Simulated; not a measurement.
# Converging the field response of a KCaF3 (001), KF faces film, part 2 of 3

Which settings does the induced dipole of a KCaF3 (001), KF faces film need, and which can be cut?

Plane-wave DFT, PBE, built-in PAW (the session's first sound run).

So far, equivalent conductor thickness p/(ε₀AE) (Å): step 2 (run, setting first choice) 5.88; step 6 (run, box 26.8 Å (run 3)) 6.41; step 7 (single point, box 26.8 Å (run 2)) 5.89; step 8 (single point, box 26.8 Å (run 3)) 5.88; step 9 (run, box 26.8 Å (run 4)) 5.88.

## 10. Run, box 18.8 Å

The cell differs from the one that the last finished run ended in (c 26.760 → 18.760 Å).

The input, input.yaml:

```yaml
crystal:
  lattice:
    - [4.38, 0.0, 0.0]
    - [0.0, 4.38, 0.0]
    - [0.0, 0.0, 18.76]
  atoms:
    - { symbol: K, position: [0.0, 0.0, 0.2665245203] }
    - { symbol: F, position: [0.5, 0.5, 0.2665245203] }
    - { symbol: Ca, position: [0.5, 0.5, 0.3832622601] }
    - { symbol: F, position: [0.0, 0.5, 0.3832622601] }
    - { symbol: F, position: [0.5, 0.0, 0.3832622601] }
    - { symbol: K, position: [0.0, 0.0, 0.5] }
    - { symbol: F, position: [0.5, 0.5, 0.5] }
    - { symbol: Ca, position: [0.5, 0.5, 0.6167377399] }
    - { symbol: F, position: [0.0, 0.5, 0.6167377399] }
    - { symbol: F, position: [0.5, 0.0, 0.6167377399] }
    - { symbol: K, position: [0.0, 0.0, 0.7334754797] }
    - { symbol: F, position: [0.5, 0.5, 0.7334754797] }
kpoints:
  mp_grid: { grid: [6, 6, 1] }
hamiltonian:
  xc: pbe
scf:
  occupations: { method: fixed }
  convergence: { dr2_threshold: 1.0e-10 }
efield:
  axis: 3
  dipole_correction: true
  ramp_position: 0.97
  ramp_width: 0.06
  amplitude: 0.1
output:
  write_potential: true
  write_density: true
  volumetric_format: npy
```

Started as:

```bash
$ dft run input.yaml --threads 4 --pin off --max-ram 6144MiB --backend cpu --events-out ev --progress --plain --runs-dir out
```

Numbers of over 12 decimals in the logs are rounded to 6 here.

Output:

```text
[...]
Crystal: 12 atoms, lattice volume = 359.899 Å³
Basis set: ecut = 420 eV, 7079 PW (Γ)
Bands: 60, of which v1, the nominal top of the filled ones, is band 48 counted from 1 (47 counted from 0)
Symmetry: 8 space group operations
k-points: 10 of 36
[...]
k-point 0: bands = [... 44 lower, -1.7257, -1.3898, -1.3462, -1.3462, 3.2582, 3.9809, 4.9746, 5.9232, ... 8 higher]
  k-point 1: bands = [... 44 lower, -1.7358, -1.4212, -1.3627, -1.3376, 3.4929, 4.2246, 5.2885, 6.1768, ... 8 higher]
  k-point 2: bands = [... 44 lower, -1.6996, -1.4212, -1.3949, -1.3427, 4.1497, 4.8935, 6.0840, 6.4525, ... 8 higher]
  k-point 9: bands = [... 44 lower, -1.5514, -1.4162, -1.3087, -1.3087, 6.5658, 6.6367, 6.6367, 7.1770, ... 8 higher]
[key lines of the parts left out:]
SCF converged after 12 iterations
Free energy (F): -13925.077209 eV
Fermi energy:    -1.308703 eV
Dipole field:    D = 0.031323 V/Å  (p = 0.062300 e·Å, saw-weighted, corrected)
```

The job ended after 5 s (4 threads of Intel Xeon 6975P-C (Granite Rapids), shared host; peak memory 0.79 GiB).

The dipole corresponds to a conductor 5.876 Å thick, -0.03 % from the first choice, at 0.62 times its CPU time.

## 11. Single point, box 22.8 Å

The cell differs from the one that the last finished run ended in (c 18.760 → 22.760 Å).

input.yaml, the sections that differ from step 10:

```yaml
crystal:
  lattice:
    - [4.38, 0.0, 0.0]
    - [0.0, 4.38, 0.0]
    - [0.0, 0.0, 22.76]
  atoms:
    - { symbol: K, position: [0.0, 0.0, 0.3075571178] }
    - { symbol: F, position: [0.5, 0.5, 0.3075571178] }
    - { symbol: Ca, position: [0.5, 0.5, 0.4037785589] }
    - { symbol: F, position: [0.0, 0.5, 0.4037785589] }
    - { symbol: F, position: [0.5, 0.0, 0.4037785589] }
    - { symbol: K, position: [0.0, 0.0, 0.5] }
    - { symbol: F, position: [0.5, 0.5, 0.5] }
    - { symbol: Ca, position: [0.5, 0.5, 0.5962214411] }
    - { symbol: F, position: [0.0, 0.5, 0.5962214411] }
    - { symbol: F, position: [0.5, 0.0, 0.5962214411] }
    - { symbol: K, position: [0.0, 0.0, 0.6924428822] }
    - { symbol: F, position: [0.5, 0.5, 0.6924428822] }
# kpoints, hamiltonian, scf, efield, output: as in step 10
```

Output:

```text
[...]
Crystal: 12 atoms, lattice volume = 436.637 Å³
Basis set: ecut = 420 eV, 8605 PW (Γ)
Bands: 60, of which v1, the nominal top of the filled ones, is band 48 counted from 1 (47 counted from 0)
Symmetry: 8 space group operations
k-points: 10 of 36
[...]
k-point 0: bands = [... 44 lower, -2.5013, -2.1660, -2.1218, -2.1218, 2.4561, 3.1821, 3.7770, 4.6939, ... 8 higher]
  k-point 1: bands = [... 44 lower, -2.5114, -2.1970, -2.1382, -2.1133, 2.6885, 3.4262, 4.0321, 4.9818, ... 8 higher]
  k-point 2: bands = [... 44 lower, -2.4752, -2.1969, -2.1704, -2.1184, 3.3434, 4.0961, 4.7327, 5.5938, ... 8 higher]
  k-point 9: bands = [... 44 lower, -2.3269, -2.1921, -2.0842, -2.0842, 5.7791, 5.8529, 5.8529, 6.3798, ... 8 higher]
[key lines of the parts left out:]
SCF converged after 12 iterations
Free energy (F): -13925.077066 eV
Fermi energy:    -2.084207 eV
Dipole field:    D = 0.025825 V/Å  (p = 0.062316 e·Å, saw-weighted, corrected)
```

It took 6.4 s on 4 threads; peak memory 0.92 GiB.

The dipole corresponds to a conductor 5.878 Å thick, -0.00 % from the first choice, at 0.81 times its CPU time.

## 12. Run, box 34.8 Å

The cell differs from the one that the last finished run ended in (c 22.760 → 34.760 Å).

input.yaml, the sections that differ from step 11:

```yaml
crystal:
  lattice:
    - [4.38, 0.0, 0.0]
    - [0.0, 4.38, 0.0]
    - [0.0, 0.0, 34.76]
  atoms:
    - { symbol: K, position: [0.0, 0.0, 0.3739930955] }
    - { symbol: F, position: [0.5, 0.5, 0.3739930955] }
    - { symbol: Ca, position: [0.5, 0.5, 0.4369965478] }
    - { symbol: F, position: [0.0, 0.5, 0.4369965478] }
    - { symbol: F, position: [0.5, 0.0, 0.4369965478] }
    - { symbol: K, position: [0.0, 0.0, 0.5] }
    - { symbol: F, position: [0.5, 0.5, 0.5] }
    - { symbol: Ca, position: [0.5, 0.5, 0.5630034522] }
    - { symbol: F, position: [0.0, 0.5, 0.5630034522] }
    - { symbol: F, position: [0.5, 0.0, 0.5630034522] }
    - { symbol: K, position: [0.0, 0.0, 0.6260069045] }
    - { symbol: F, position: [0.5, 0.5, 0.6260069045] }
# kpoints, hamiltonian, scf, efield, output: as in step 11
```

Output:

```text
[...]
Crystal: 12 atoms, lattice volume = 666.850 Å³
Basis set: ecut = 420 eV, 13101 PW (Γ)
Bands: 60, of which v1, the nominal top of the filled ones, is band 48 counted from 1 (47 counted from 0)
Symmetry: 8 space group operations
k-points: 10 of 36
[...]
k-point 0: bands = [... 44 lower, -3.7572, -3.4210, -3.3775, -3.3775, 1.1759, 1.7774, 1.9286, 2.6230, ... 8 higher]
  k-point 1: bands = [... 44 lower, -3.7670, -3.4523, -3.3939, -3.3688, 1.4065, 2.0006, 2.1744, 2.8618, ... 8 higher]
  k-point 2: bands = [... 44 lower, -3.7311, -3.4523, -3.4262, -3.3740, 2.0604, 2.6581, 2.8469, 3.5396, ... 8 higher]
  k-point 9: bands = [... 44 lower, -3.5833, -3.4471, -3.3401, -3.3401, 4.5189, 4.5912, 4.5912, 5.1056, ... 8 higher]
[key lines of the parts left out:]
SCF converged after 12 iterations
Free energy (F): -13925.077347 eV
Fermi energy:    -3.340058 eV
Dipole field:    D = 0.016911 V/Å  (p = 0.062319 e·Å, saw-weighted, corrected)
```

Wall time 10 s (4 threads); peak memory 1.3 GiB; 37 s of CPU time.

The dipole corresponds to a conductor 5.878 Å thick, +0.00 % from the first choice, at 1.3 times its CPU time.

## 13. Single point, box 26.8 Å (run 4)

input.yaml, the sections that differ from step 12:

```yaml
crystal:
  lattice:
    - [4.38, 0.0, 0.0]
    - [0.0, 4.38, 0.0]
    - [0.0, 0.0, 26.76]
  atoms:
    - { symbol: K, position: [0.0, 0.0, 0.33632287] }
    - { symbol: F, position: [0.5, 0.5, 0.33632287] }
    - { symbol: Ca, position: [0.5, 0.5, 0.418161435] }
    - { symbol: F, position: [0.0, 0.5, 0.418161435] }
    - { symbol: F, position: [0.5, 0.0, 0.418161435] }
    - { symbol: K, position: [0.0, 0.0, 0.5] }
    - { symbol: F, position: [0.5, 0.5, 0.5] }
    - { symbol: Ca, position: [0.5, 0.5, 0.581838565] }
    - { symbol: F, position: [0.0, 0.5, 0.581838565] }
    - { symbol: F, position: [0.5, 0.0, 0.581838565] }
    - { symbol: K, position: [0.0, 0.0, 0.66367713] }
    - { symbol: F, position: [0.5, 0.5, 0.66367713] }
efield:
  axis: 3
  dipole_correction: true
  ramp_position: 0.97
  ramp_width: 0.06
  amplitude: 0.005
# kpoints, hamiltonian, scf, output: as in step 12
```

Output:

```text
[...]
Crystal: 12 atoms, lattice volume = 513.375 Å³
Basis set: ecut = 420 eV, 10097 PW (Γ)
Bands: 60, of which v1, the nominal top of the filled ones, is band 48 counted from 1 (47 counted from 0)
Symmetry: 8 space group operations
k-points: 10 of 36
[...]
k-point 0: bands = [... 44 lower, -2.8758, -2.8485, -2.8485, -2.8150, 2.2563, 2.3134, 3.2132, 3.7971, ... 8 higher]
  k-point 1: bands = [... 44 lower, -2.8917, -2.8807, -2.8637, -2.7897, 2.4976, 2.5481, 3.4457, 4.0398, ... 8 higher]
  k-point 2: bands = [... 44 lower, -2.9089, -2.8935, -2.8479, -2.8003, 3.1628, 3.2066, 4.1162, 4.7247, ... 8 higher]
  k-point 9: bands = [... 44 lower, -2.8388, -2.8388, -2.7845, -2.7845, 5.5607, 5.5965, 5.6177, 5.6177, ... 8 higher]
[key lines of the parts left out:]
SCF converged after 12 iterations
Free energy (F): -13925.075360 eV
Fermi energy:    -2.784461 eV
Dipole field:    D = 0.001098 V/Å  (p = 0.003116 e·Å, saw-weighted, corrected)
```

It took 7.4 s on 4 threads; peak memory 1 GiB; 28 s of CPU time.

The dipole corresponds to a conductor 5.878 Å thick, -0.00 % from the first choice, at 0.95 times its CPU time.

## 14. Run, box 26.8 Å (run 5)

input.yaml, as its differences from that of step 13:

```diff
@@ -30,3 +30,3 @@
   ramp_width: 0.06
-  amplitude: 0.005
+  amplitude: 0.03
 output:
```

Output:

```text
[...]
Crystal: 12 atoms, lattice volume = 513.375 Å³
Basis set: ecut = 420 eV, 10097 PW (Γ)
Bands: 60, of which v1, the nominal top of the filled ones, is band 48 counted from 1 (47 counted from 0)
Symmetry: 8 space group operations
k-points: 10 of 36
[...]
k-point 0: bands = [... 44 lower, -2.9208, -2.8029, -2.8029, -2.8023, 2.1703, 2.3967, 3.1675, 3.8316, ... 8 higher]
  k-point 1: bands = [... 44 lower, -2.9361, -2.8541, -2.8187, -2.7704, 2.4069, 2.6361, 3.4000, 4.0739, ... 8 higher]
  k-point 2: bands = [... 44 lower, -2.9236, -2.8497, -2.8396, -2.7763, 3.0670, 3.3000, 4.0704, 4.7583, ... 8 higher]
  k-point 9: bands = [... 44 lower, -2.8698, -2.8457, -2.7522, -2.7522, 5.4764, 5.5372, 5.5372, 5.6792, ... 8 higher]
[key lines of the parts left out:]
SCF converged after 12 iterations
Free energy (F): -13925.075633 eV
Fermi energy:    -2.752192 eV
Dipole field:    D = 0.006589 V/Å  (p = 0.018694 e·Å, saw-weighted, corrected)
```

The job ended after 7.9 s (4 threads; peak memory 1 GiB; 29 s of CPU time).

The dipole corresponds to a conductor 5.877 Å thick, -0.01 % from the first choice, at 1.0 times its CPU time.

## 15. Single point, box 26.8 Å (run 5)

input.yaml, as its differences from that of step 14:

```diff
@@ -30,3 +30,3 @@
   ramp_width: 0.06
-  amplitude: 0.03
+  amplitude: 0.3
 output:
```

Output:

```text
[...]
Crystal: 12 atoms, lattice volume = 513.375 Å³
Basis set: ecut = 420 eV, 10097 PW (Γ)
Bands: 60, of which v1, the nominal top of the filled ones, is band 48 counted from 1 (47 counted from 0)
Symmetry: 8 space group operations
k-points: 10 of 36
[...]
k-point 0: bands = [... 44 lower, -2.8485, -2.3458, -2.2669, -2.2669, 0.9646, 1.7022, 3.2080, 3.3416, ... 8 higher]
  k-point 1: bands = [... 44 lower, -2.8944, -2.3616, -2.2844, -2.2752, 1.1852, 1.9305, 3.4886, 3.5944, ... 8 higher]
  k-point 2: bands = [... 44 lower, -2.9852, -2.3668, -2.3189, -2.2950, 1.8329, 2.5860, 4.1948, 4.2611, ... 8 higher]
  k-point 9: bands = [... 44 lower, -2.6635, -2.3535, -2.2507, -2.2507, 4.4744, 4.5822, 4.5822, 4.9352, ... 8 higher]
[key lines of the parts left out:]
SCF converged after 12 iterations
Free energy (F): -13925.103404 eV
Fermi energy:    -2.250711 eV
Dipole field:    D = 0.065942 V/Å  (p = 0.187083 e·Å, saw-weighted, corrected)
```

It took 7.4 s on 4 threads; peak memory 1 GiB; 27 s of CPU time.

The dipole corresponds to a conductor 5.882 Å thick, +0.07 % from the first choice, at 0.95 times its CPU time.

## 16. Run, box 26.8 Å (run 6)

input.yaml, as its differences from that of step 15:

```diff
@@ -24,3 +24,3 @@
   occupations: { method: fixed }
-  convergence: { dr2_threshold: 1.0e-10 }
+  convergence: { dr2_threshold: 0.0001 }
 efield:
@@ -30,3 +30,3 @@
   ramp_width: 0.06
-  amplitude: 0.3
+  amplitude: 0.1
 output:
```

Output:

```text
[...]
Crystal: 12 atoms, lattice volume = 513.375 Å³
Basis set: ecut = 420 eV, 10097 PW (Γ)
Bands: 60, of which v1, the nominal top of the filled ones, is band 48 counted from 1 (47 counted from 0)
Symmetry: 8 space group operations
k-points: 10 of 36
[...]
k-point 0: bands = [... 44 lower, -3.0474, -2.7127, -2.6687, -2.6687, 1.8967, 2.6406, 2.8515, 3.8735, ... 8 higher]
  k-point 1: bands = [... 44 lower, -3.0576, -2.7439, -2.6851, -2.6602, 2.1280, 2.8862, 3.0835, 4.1506, ... 8 higher]
  k-point 2: bands = [... 44 lower, -3.0213, -2.7438, -2.7174, -2.6652, 2.7823, 3.5577, 3.7521, 4.8590, ... 8 higher]
  k-point 9: bands = [... 44 lower, -2.8731, -2.7392, -2.6311, -2.6311, 5.2323, 5.3067, 5.3067, 5.8228, ... 8 higher]
[key lines of the parts left out:]
SCF converged after 8 iterations
Free energy (F): -13925.078465 eV
Fermi energy:    -2.631105 eV
Dipole field:    D = 0.021938 V/Å  (p = 0.062240 e·Å, saw-weighted, corrected)
```

Run time: 7 s. Hardware: 4 threads; peak memory 1 GiB.

The dipole corresponds to a conductor 5.871 Å thick, -0.12 % from the first choice, at 0.89 times its CPU time.

## 17. Single point, box 26.8 Å (run 6)

input.yaml, as its differences from that of step 16:

```diff
@@ -24,3 +24,3 @@
   occupations: { method: fixed }
-  convergence: { dr2_threshold: 0.0001 }
+  convergence: { dr2_threshold: 1.0e-06 }
 efield:
```

Output:

```text
[...]
Crystal: 12 atoms, lattice volume = 513.375 Å³
Basis set: ecut = 420 eV, 10097 PW (Γ)
Bands: 60, of which v1, the nominal top of the filled ones, is band 48 counted from 1 (47 counted from 0)
Symmetry: 8 space group operations
k-points: 10 of 36
[...]
k-point 0: bands = [... 44 lower, -3.0455, -2.7101, -2.6660, -2.6660, 1.8970, 2.6413, 2.8509, 3.8742, ... 8 higher]
  k-point 1: bands = [... 44 lower, -3.0558, -2.7413, -2.6825, -2.6576, 2.1283, 2.8869, 3.0829, 4.1510, ... 8 higher]
  k-point 2: bands = [... 44 lower, -3.0195, -2.7412, -2.7148, -2.6627, 2.7826, 3.5584, 3.7515, 4.8592, ... 8 higher]
  k-point 9: bands = [... 44 lower, -2.8710, -2.7365, -2.6286, -2.6286, 5.2326, 5.3067, 5.3067, 5.8229, ... 8 higher]
[key lines of the parts left out:]
SCF converged after 9 iterations
Free energy (F): -13925.078468 eV
Fermi energy:    -2.628573 eV
Dipole field:    D = 0.021962 V/Å  (p = 0.062307 e·Å, saw-weighted, corrected)
```

The job ended after 7.6 s (4 threads; peak memory 1 GiB).

The dipole corresponds to a conductor 5.877 Å thick, -0.01 % from the first choice, at 0.97 times its CPU time.

## 18. Run, box 26.8 Å (run 7)

input.yaml, as its differences from that of step 17:

```diff
@@ -24,3 +24,3 @@
   occupations: { method: fixed }
-  convergence: { dr2_threshold: 1.0e-06 }
+  convergence: { dr2_threshold: 1.0e-08 }
 efield:
```

Output:

```text
[...]
Crystal: 12 atoms, lattice volume = 513.375 Å³
Basis set: ecut = 420 eV, 10097 PW (Γ)
Bands: 60, of which v1, the nominal top of the filled ones, is band 48 counted from 1 (47 counted from 0)
Symmetry: 8 space group operations
k-points: 10 of 36
[...]
k-point 0: bands = [... 44 lower, -3.0449, -2.7095, -2.6655, -2.6655, 1.8970, 2.6414, 2.8507, 3.8743, ... 8 higher]
  k-point 1: bands = [... 44 lower, -3.0552, -2.7407, -2.6819, -2.6570, 2.1283, 2.8870, 3.0826, 4.1511, ... 8 higher]
  k-point 2: bands = [... 44 lower, -3.0189, -2.7407, -2.7142, -2.6621, 2.7825, 3.5584, 3.7512, 4.8591, ... 8 higher]
  k-point 9: bands = [... 44 lower, -2.8705, -2.7359, -2.6280, -2.6280, 5.2325, 5.3067, 5.3067, 5.8230, ... 8 higher]
[key lines of the parts left out:]
SCF converged after 11 iterations
Free energy (F): -13925.078468 eV
Fermi energy:    -2.628005 eV
Dipole field:    D = 0.021965 V/Å  (p = 0.062317 e·Å, saw-weighted, corrected)
```

Run time: 7.4 s. Hardware: 4 threads; peak memory 1 GiB; 27 s of CPU time.

The dipole corresponds to a conductor 5.878 Å thick, +0.00 % from the first choice, at 0.93 times its CPU time.

## 19. Single point, box 26.8 Å (run 7)

This step: plane-wave DFT, LDA, built-in PAW.

input.yaml, as its differences from that of step 18:

```diff
@@ -21,6 +21,6 @@
 hamiltonian:
-  xc: pbe
+  xc: lda
 scf:
   occupations: { method: fixed }
-  convergence: { dr2_threshold: 1.0e-08 }
+  convergence: { dr2_threshold: 1.0e-10 }
 efield:
```

Output:

```text
[...]
Crystal: 12 atoms, lattice volume = 513.375 Å³
Basis set: ecut = 420 eV, 10097 PW (Γ)
Bands: 60, of which v1, the nominal top of the filled ones, is band 48 counted from 1 (47 counted from 0)
Symmetry: 8 space group operations
k-points: 10 of 36
[...]
k-point 0: bands = [... 44 lower, -3.4310, -3.0880, -3.0563, -3.0563, 1.7648, 2.4095, 2.7505, 3.4420, ... 8 higher]
  k-point 1: bands = [... 44 lower, -3.4372, -3.1257, -3.0738, -3.0428, 2.0161, 2.6847, 2.9897, 3.7227, ... 8 higher]
  k-point 2: bands = [... 44 lower, -3.4014, -3.1254, -3.1082, -3.0481, 2.6990, 3.4052, 3.6747, 4.4667, ... 8 higher]
  k-point 9: bands = [... 44 lower, -3.2596, -3.1170, -3.0153, -3.0153, 5.1089, 5.1089, 5.1383, 5.5511, ... 8 higher]
[key lines of the parts left out:]
SCF converged after 12 iterations
Free energy (F): -13609.704032 eV
Fermi energy:    -3.015319 eV
Dipole field:    D = 0.022200 V/Å  (p = 0.062983 e·Å, saw-weighted, corrected)
```

Run time: 7.4 s. Hardware: 4 threads; peak memory 1 GiB.

The dipole corresponds to a conductor 5.941 Å thick, +1.07 % from the first choice, at 0.95 times its CPU time.

(Part 2 of 3 ends here.)

[Logs are printed without paths, hosts, clocks, repeated set-up lines and the standing remarks that a program may print on its own settings, such as how far it seeks lower states.]

[Hosts, paths, dates, database ids (printed as entryN), source tags and the programs' standing remarks are cut or masked in the printed files.]

[Maps of the electrostatic potential energy from the program leave out the sawtooth potential of an applied field or a dipole correction, so their vacuum need not be flat; planar profiles and work functions include it.]
